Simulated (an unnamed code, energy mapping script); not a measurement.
# KCrBr3 in a distorted perovskite structure: J from the energies of magnetic orders (octahedra turned by 6°)

Aim: the exchange couplings of KCrBr3 in a distorted perovskite structure from the energies of a few collinear orders, and the ordering temperature that they give.

Method: PBEsol with U = 3.32 eV on Cr d, ortho-atomic projectors; plane waves, U on orthogonalised atomic orbitals unless named otherwise, collinear spin, no spin–orbit coupling, in the unnamed code.

## 1. Starting point

Symmetry: P4/mbm, No. 127, tetragonal system. The conventional cell has a = 7.352 Å, b = 7.352 Å, c = 5.227 Å, α = 90.00°, β = 90.00°, γ = 90.00°. K has 12 Br at 3.50 to 3.88 Å nearest. Nearest to Cr lie 6 Br at 2.61 Å. Nearest to Br lie 2 Cr at 2.61 Å and 4 K at 3.68 Å. Nearest to Br lie 2 Cr at 2.61 Å and 4 K at 3.50 to 3.88 Å. perovskite prototype, lattice guessed from radii. Farther neighbours and most contacts between anions are not listed.

As a file:

```cif
data_structure
_symmetry_space_group_name_H-M 'P4/mbm'
_symmetry_Int_Tables_number 127
_cell_length_a 7.3517
_cell_length_b 7.3517
_cell_length_c 5.2271
_cell_angle_alpha 90.000
_cell_angle_beta 90.000
_cell_angle_gamma 90.000
_cell_volume 282.51
loop_
_atom_site_label
_atom_site_type_symbol
_atom_site_symmetry_multiplicity
_atom_site_Wyckoff_symbol
_atom_site_fract_x
_atom_site_fract_y
_atom_site_fract_z
_atom_site_occupancy
K1 K 2 c 0.00000 0.50000 0.50000 1
Cr1 Cr 2 a 0.00000 0.00000 0.00000 1
Br1 Br 2 b 0.00000 0.00000 0.50000 1
Br2 Br 4 g 0.27628 0.22372 0.00000 1
```

This cell was built for the study (perovskite prototype, lattice guessed from radii), not taken from an experiment; the compound need not form in this structure.

The parent cell was relaxed beforehand in the unnamed code under PBEsol with U = 3.15 eV on Cr d, ortho-atomic projectors, from parallel moments.

This cell differs from the relaxed one by: octahedra turned by 6°. The bonds from the magnetic cation to the anions keep their length, so the cell shrinks in the plane.

A Hubbard U penalises fractional filling of the shell. It raises the cost of virtual hops to the neighbours, so couplings that rest on such hops usually weaken.

## 2. A run to fix the orbital filling

A corrected shell can settle in several orbital fillings. One parallel run, with an occupation width a fifth wider than the orders use, therefore is to supply the occupation matrices. All orders start from them.

input.yaml

```yaml
crystal:
  lattice:
    - [5.1984536858, 5.1984536858, 0.0]
    - [-5.1984536858, 5.1984536858, 0.0]
    - [0.0, 0.0, 5.227088222]
  atoms:
    - { symbol: K, position: [0.0, 0.5, 0.5] }
    - { symbol: K, position: [0.5, 0.0, 0.5] }
    - { symbol: Cr, position: [0.0, 0.0, 0.0], spin: 3.0 }
    - { symbol: Cr, position: [0.5, 0.5, 0.0], spin: 3.0 }
    - { symbol: Br, position: [0.0, 0.0, 0.5] }
    - { symbol: Br, position: [0.5, 0.5, 0.5] }
    - { symbol: Br, position: [0.276276059, 0.223723941, 0.0] }
    - { symbol: Br, position: [0.723723941, 0.776276059, 0.0] }
    - { symbol: Br, position: [0.223723941, 0.723723941, 0.0] }
    - { symbol: Br, position: [0.776276059, 0.276276059, 0.0] }
magnetization:
  spin_polarized: true
kpoints:
  mp_grid: { grid: [5, 5, 7] }
hamiltonian:
  xc: pbesol
  hubbard:
    sites: [{ species: Cr, l: d, u_eff: 3.32 }]
    projectors: ortho-atomic
scf:
  occupations: { method: fermi_dirac, width: 0.06 }
output:
  eigenvalues: true
```

On the command line:

```
> dft run input.yaml --threads 4 --pin off --max-ram 8192MiB --backend cpu --events-out ev --progress --plain --runs-dir out
```

Numbers of over 12 decimals in the logs are rounded to 6 here.

The program printed:

```text
Engine: dft, aarch64-unknown-linux-gnu
Pseudopotentials: kind: paw
Pseudopotential: K, paw, valence charge 9, recommended cutoff 420 eV (normal), K.paw
Pseudopotential: Cr, paw, valence charge 14, recommended cutoff 420 eV (normal), Cr.paw
Pseudopotential: Br, paw, valence charge 7, recommended cutoff 420 eV (normal), Br.paw
Functional definition: PBEsol
  exchange = pbesol_x
  correlation = pbesol_c
Crystal: 10 atoms, lattice volume = 282.513 Å³
Basis set: ecut = 420 eV, 5513 PW (Γ)
Bands: 57, of which v1, the nominal top of the filled ones, is band 44 counted from 1 (43 counted from 0)
Symmetry: 16 space group operations
Space group: P4/mbm (ITA 127), of the structure as read, at distance tolerance 6.6e-5 Å
Magnetic group: BNS 127.387 (UNI 1047), of the structure as read, at distance tolerance 6.6e-5 Å
k-points: 24 of 175
Non-local potential: K, projectors of the file, l = 0: 3, l = 1: 2, l = 2: 2
Non-local potential: Cr, projectors of the file, l = 0: 3, l = 1: 2, l = 2: 3, l = 3: 1
Non-local potential: Br, projectors of the file, l = 0: 2, l = 1: 2, l = 2: 2
PAW form: soft (Blöchl's): semilocal exchange-correlation on the pseudo side does not see the compensation charge
PAW frozen core: K, regenerated for the run's functional, and the local potential with it (the file was generated under x = pbe(κ = 0.804, μ = 0.219515), c = pbe(β = 0.066725))
PAW frozen core: Cr, regenerated for the run's functional, and the local potential with it (the file was generated under x = pbe(κ = 0.804, μ = 0.219515), c = pbe(β = 0.066725))
PAW frozen core: Br, regenerated for the run's functional, and the local potential with it (the file was generated under x = pbe(κ = 0.804, μ = 0.219515), c = pbe(β = 0.066725))
PAW one-centre angular grid: K, 110 points (default); XC on 64 Gauss nodes
PAW one-centre angular grid: Cr, 590 points (default); XC on 64 Gauss nodes
PAW one-centre angular grid: Br, 110 points (default); XC on 64 Gauss nodes
Initial density: superposition of atomic densities (chi_scale 0.1, normalization cell, long waves kept (reshape's long-wave potential 0.00 eV rms))
Starting moments: Σ|m| = 6 μB on 2 of 10 sites
Initial wavefunctions: pseudopotential atomic-orbital guess
Functional: x = pbesol(κ = 0.804, μ = 0.123457), c = pbesol(β = 0.046)
SCF iter   1: F=—  HF=-26157.486132 eV  |F-HF|=—  |Δ(HF+E_count)|=         —  Δρ=4.41e-2 (↑4.41e-2 ↓1.98e-2)  dr2=7.50e0  dr2_m=1.73e0  M=8.000 μB ∫|m|=8.753 μB  β_m=1.00  ethr=3.10e-3  ⟨swp⟩=11.2  Hψ=13804  notcnv=0  defer=20
preconditioner: auto → Kerker (q_TF=auto, 2.246 Å⁻¹)  [metal: Δε(μ)=0.008 eV  Ē_g=10.602 eV  σ=0.060 eV  W_gap=0.03  n_scr=46 (ndim 8)  ℏωp=18.2 eV  f_vac=0.000  D(μ)=2.13/eV (n_scr^D=4)]
[...]
SCF iter  17: F=-26156.905693 eV  HF=-26156.905693 eV  |F-HF|=5.14e-9  |Δ(HF+E_count)|=   2.59e-9  Δρ=9.82e-7 (↑9.82e-7 ↓6.24e-7)  dr2=1.35e-8  dr2_m=2.43e-10  M=8.000 μB ∫|m|=8.878 μB  ethr=7.72e-11  ⟨swp⟩=1.0  Hψ=6522  notcnv=0
SCF 1 converged in 17 iterations: F = -26156.905693 eV  dr2 = 1.35e-8
[...]
Symmetry: 8 space group operations
k-points: 36 of 175
[...]
Starting moments: Σ|m| = 6 μB on 2 of 10 sites; this step starts from the density that it was given
[...]
spin=Collinear: Kerker preconditioning applied to the charge; magnetization (m = ρ↑ − ρ↓) channel mixes plain (no charge-response kernel on spin).
[...]
an SCF along what the orbitals of the run's state read of its open shells (or to have them read: on a GPU, or by another smearing), with 8 of the crystal's symmetry operations given up (36 k-points in place of 24), reached no lower state that the run goes on to. This is no proof of a minimum
SCF converged after 17 iterations
an eigenvalue changed by more than its tolerance at an iteration that met the thresholds in force, so the SCF went on 1 time: the last check found none over its tolerance
Magnetization: 8.0000 μB (48.0000 up, 40.0000 down)
Absolute magnetization: 8.8643 μB (∫|ρ↑−ρ↓|, with the PAW one-centre terms)
Spin contamination: 0.2489 ħ² per cell (⟨S²⟩ above its minimum at these occupations)
Per-site moments (μB) at R_I (Å): [(0.00259176, 1.443223), (0.00259176, 1.443223), (3.703322, 1.078087), (3.703322, 1.078087), (-0.054055, 1.078087), (-0.054055, 1.078087), (-0.056099, 1.078087), (-0.056099, 1.078087), (-0.056099, 1.078087), (-0.056099, 1.078087)]
Free energy (F): -26156.905693 eV
Harris-Foulkes:  -26156.905693 eV  (|F-HF|=5.14e-9)
Internal energy: -26156.884391 eV  (E = F + TS)
E sigma→0 (E₀):  -26156.895042 eV
Entropy (-TS):   -0.021302 eV (-2.130 meV/atom)
Fermi energy:    4.768698 eV
--- Per-component energies (eV) ---
  E_band       = -939.503471
  E_kinetic    = 1993.265650
  E_local      = -7270.678816  (includes V_loc(G=0)·N_el)
  E_nonlocal   = 626.432612
  E_hartree    = 2822.505787
  E_xc         = -2109.981016
  E_vxc        = -1300.863825  (∫ρ·V_xc dr)
  E_hubbard    = 2.467685  (on-site DFT+U / exact-exchange correction)
  E_vhub       = -10.853837  (the Hubbard potential's part of the band-sum identity)
  E_paw        = -17086.339451  (= ΣΔE_a)
  E_vpaw       = -621.812264  (= ΣTr[D̂ρ^β])
  E_aug_tail   = 0.000675  (compensation charges beyond the density's cutoff)
  E_ewald      = -5135.646909
  E_core_change = 1.089391  (= ΣΔE_core)
  E_smearing   = -0.021302  (= −TS)
  E_closure    = 0.000000  (closes the sum)
  Σ components = -26156.905693   (vs F -26156.905693, Δ=0.00e0)
--- Band table (eV; the first three rows and the last of 48) ---
  k-point 0 ↑: bands = [... 40 lower, 3.0913, 3.0913, 3.2109, 3.2437, 3.4497, 3.4497, 3.6849, 3.6910, ... 9 higher]
  k-point 1 ↑: bands = [... 40 lower, 3.1445, 3.1445, 3.2217, 3.2790, 3.4464, 3.4464, 3.6869, 4.0821, ... 9 higher]
  k-point 2 ↑: bands = [... 40 lower, 3.2474, 3.3001, 3.3250, 3.3250, 3.4436, 3.4436, 3.6923, 4.4442, ... 9 higher]
  k-point 23 ↓: bands = [... 40 lower, 8.4368, 8.5525, 9.0557, 9.0880, 9.0917, 9.1315, 9.2644, 9.3309, ... 9 higher]
Occupation matrices written to <dir>
```

Run time: 1.7 min. Hardware: 4 threads of Arm Neoverse V1, shared host; peak memory 2.7 GiB.

This step gave:

```yaml
final_state: ferromagnetic
electrons_in_the_corrected_shells: 4.756, 4.756 e
largest_moment: 3.703 μB
```

## 3. Parallel start in cell A (10 atoms)

Each cell gets its own parallel run on the same mesh, so that most of the mesh error cancels in the differences.

This run holds the same structure in another cell (a 7.352 → 5.227 Å, c 5.227 → 7.352 Å).

input.yaml

```yaml
crystal:
  lattice:
    - [0.0, 0.0, 5.227088222]
    - [5.1984536858, 5.1984536858, 0.0]
    - [-5.1984536858, 5.1984536858, 0.0]
  atoms:
    - { symbol: K, position: [0.5, 0.0, 0.5] }
    - { symbol: K, position: [0.5, 0.5, 0.0] }
    - { symbol: Cr, position: [0.0, 0.0, 0.0], spin: 3.0 }
    - { symbol: Cr, position: [0.0, 0.5, 0.5], spin: 3.0 }
    - { symbol: Br, position: [0.5, 0.0, 0.0] }
    - { symbol: Br, position: [0.5, 0.5, 0.5] }
    - { symbol: Br, position: [0.0, 0.276276059, 0.223723941] }
    - { symbol: Br, position: [0.0, 0.723723941, 0.776276059] }
    - { symbol: Br, position: [0.0, 0.223723941, 0.723723941] }
    - { symbol: Br, position: [0.0, 0.776276059, 0.276276059] }
magnetization:
  spin_polarized: true
kpoints:
  mp_grid: { grid: [7, 5, 5] }
hamiltonian:
  xc: pbesol
  hubbard:
    sites:
      - { species: Cr, l: d, u_eff: 3.32 }
      - { site: 2, l: d, u_eff: 3.32, starting_ns: [{ spin: up, occupation_matrix: cr3_major }, { spin: down, occupation_matrix: cr3_minor }] }
      - { site: 3, l: d, u_eff: 3.32, starting_ns: [{ spin: up, occupation_matrix: cr4_major }, { spin: down, occupation_matrix: cr4_minor }] }
    projectors: ortho-atomic
    occupation_matrices:
      cr3_major:
        matrix:
          - [0.714, 0.0, 0.0, 0.0, 0.0]
          - [0.0, 0.994, 0.0, 0.0, 0.0]
          - [0.0, 0.0, 0.994, 0.0, 0.0]
          - [0.0, 0.0, 0.0, 0.726, 0.061]
          - [0.0, 0.0, 0.0, 0.061, 0.98]
      cr3_minor:
        matrix:
          - [0.116, 0.0, 0.0, 0.0, 0.0]
          - [0.0, 0.039, 0.0, 0.0, 0.0]
          - [0.0, 0.0, 0.039, 0.0, 0.0]
          - [0.0, 0.0, 0.0, 0.114, -0.014]
          - [0.0, 0.0, 0.0, -0.014, 0.041]
      cr4_major:
        matrix:
          - [0.714, 0.0, 0.0, 0.0, 0.0]
          - [0.0, 0.994, 0.0, 0.0, 0.0]
          - [0.0, 0.0, 0.994, 0.0, 0.0]
          - [0.0, 0.0, 0.0, 0.726, -0.061]
          - [0.0, 0.0, 0.0, -0.061, 0.98]
      cr4_minor:
        matrix:
          - [0.116, 0.0, 0.0, 0.0, 0.0]
          - [0.0, 0.039, 0.0, 0.0, 0.0]
          - [0.0, 0.0, 0.039, 0.0, 0.0]
          - [0.0, 0.0, 0.0, 0.114, 0.014]
          - [0.0, 0.0, 0.0, 0.014, 0.041]
scf:
  occupations: { method: fermi_dirac, width: 0.05 }
output:
  eigenvalues: true
```

The program printed:

```text
[...]
Crystal: 10 atoms, lattice volume = 282.513 Å³
Basis set: ecut = 420 eV, 5513 PW (Γ)
Bands: 57, of which v1, the nominal top of the filled ones, is band 44 counted from 1 (43 counted from 0)
Symmetry: 16 space group operations
[...]
k-points: 24 of 175
[...]
Starting moments: Σ|m| = 6 μB on 2 of 10 sites
[...]
SCF iter   1: F=—  HF=-26158.000293 eV  |F-HF|=—  |Δ(HF+E_count)|=         —  Δρ=4.22e-2 (↑4.22e-2 ↓2.05e-2)  dr2=6.52e0  dr2_m=1.72e0  M=8.000 μB ∫|m|=8.749 μB  β_m=1.00  ethr=3.10e-3  ⟨swp⟩=11.5  Hψ=13890  notcnv=0  defer=22
[...]
SCF iter   7: F=—  HF=-26156.884428 eV  |F-HF|=—  |Δ(HF+E_count)|=   2.50e-2  Δρ=4.06e-4 (↑4.06e-4 ↓3.17e-4)  dr2=1.78e-3  dr2_m=2.44e-5  M=8.000 μB ∫|m|=8.871 μB  β_m=0.30  ethr=1.27e-5  ⟨swp⟩=2.0  Hψ=4720  notcnv=0  defer=195
[...]
spin-set hold released at iteration 7 (site moments contracting): the magnetisation degrees of freedom join the quasi-Newton model from the next iteration; the mixer history was flushed
SCF iter   8: F=—  HF=-26156.893268 eV  |F-HF|=—  |Δ(HF+E_count)|=   8.84e-3  Δρ=2.60e-4 (↑2.60e-4 ↓2.53e-4)  dr2=1.16e-3  dr2_m=5.06e-6  M=8.000 μB ∫|m|=8.874 μB  β_m=0.65  ethr=2.02e-6  ⟨swp⟩=1.5  Hψ=2978  notcnv=0  defer=195
[...]
SCF iter  14: F=-26156.902352 eV  HF=-26156.902352 eV  |F-HF|=3.00e-9  |Δ(HF+E_count)|=   7.18e-8  Δρ=1.91e-6 (↑1.91e-6 ↓1.27e-6)  dr2=3.69e-8  dr2_m=6.32e-10  M=8.000 μB ∫|m|=8.878 μB  ethr=1.14e-10  ⟨swp⟩=16.0  Hψ=10693  notcnv=0
SCF 1 converged in 14 iterations: F = -26156.902352 eV  dr2 = 3.69e-8
[...]
SCF converged after 14 iterations
Magnetization: 8.0000 μB (48.0000 up, 40.0000 down)
Absolute magnetization: 8.8643 μB (∫|ρ↑−ρ↓|, with the PAW one-centre terms)
[...]
Per-site moments (μB) at R_I (Å): [(0.00259351, 1.443223), (0.00259351, 1.443223), (3.703314, 1.078087), (3.703314, 1.078087), (-0.054140, 1.078087), (-0.054140, 1.078087), (-0.056022, 1.078087), (-0.056022, 1.078087), (-0.056022, 1.078087), (-0.056022, 1.078087)]
Free energy (F): -26156.902352 eV
[...]
Internal energy: -26156.886715 eV  (E = F + TS)
E sigma→0 (E₀):  -26156.894534 eV
Entropy (-TS):   -0.015636 eV (-1.564 meV/atom)
Fermi energy:    4.768441 eV
[...]
--- Specified on-site occupations, and those of the state reported ---
  electrons in the specified blocks: 9.5140 specified, 9.5117 found
  site 3 (l=d) ↑: largest change of an orbital's occupation 0.0019; electrons 4.4080 specified, 4.4085 found; spectral distance 0.0007
[...]
site 3 (l=d) ↓: largest change of an orbital's occupation 0.0008; electrons 0.3490 specified, 0.3474 found; spectral distance 0.0008
[...]
--- Band table (eV; the first three rows and the last of 48) ---
  k-point 0 ↑: bands = [... 40 lower, 3.0914, 3.0914, 3.2115, 3.2448, 3.4495, 3.4495, 3.6818, 3.6938, ... 9 higher]
  k-point 1 ↑: bands = [... 40 lower, 2.8853, 3.1114, 3.2517, 3.2595, 3.4042, 3.4195, 3.7431, 3.8821, ... 9 higher]
  k-point 2 ↑: bands = [... 40 lower, 3.0587, 3.1060, 3.1782, 3.2183, 3.2722, 3.3363, 3.8119, 3.8574, ... 9 higher]
  k-point 23 ↓: bands = [... 40 lower, 8.4380, 8.5536, 9.0567, 9.0876, 9.0914, 9.1327, 9.2639, 9.3304, ... 9 higher]
Occupation matrices written to <dir>
```

The job ended after 20 s (4 threads; peak memory 1.2 GiB).

Spin moment in the sphere by atom:

```
atom  spin moment in the sphere (μB)
  K1                            0.00
  K2                            0.00
 Cr3                            3.70
 Cr4                            3.70
 Br5                           -0.05
 Br6                           -0.05
 Br7                           -0.06
 Br8                           -0.06
 Br9                           -0.06
Br10                           -0.06
```

The run ends ferromagnetic.

(Continued in part 2 of 2.)

[Logs and program files are shortened in this print: banners, set-up blocks, solver, clock and traceback lines can be left out without a mark of their own.]

[Logs are printed without paths, hosts, clocks, repeated set-up lines and the standing remarks that a program may print on its own settings, such as how far it seeks lower states.]

[Hosts, paths, dates, database ids (printed as entryN), source tags and the programs' standing remarks are cut or masked in the printed files.]

[Where a cell is said to come from a database of computed structures, the database is the Materials Project.]
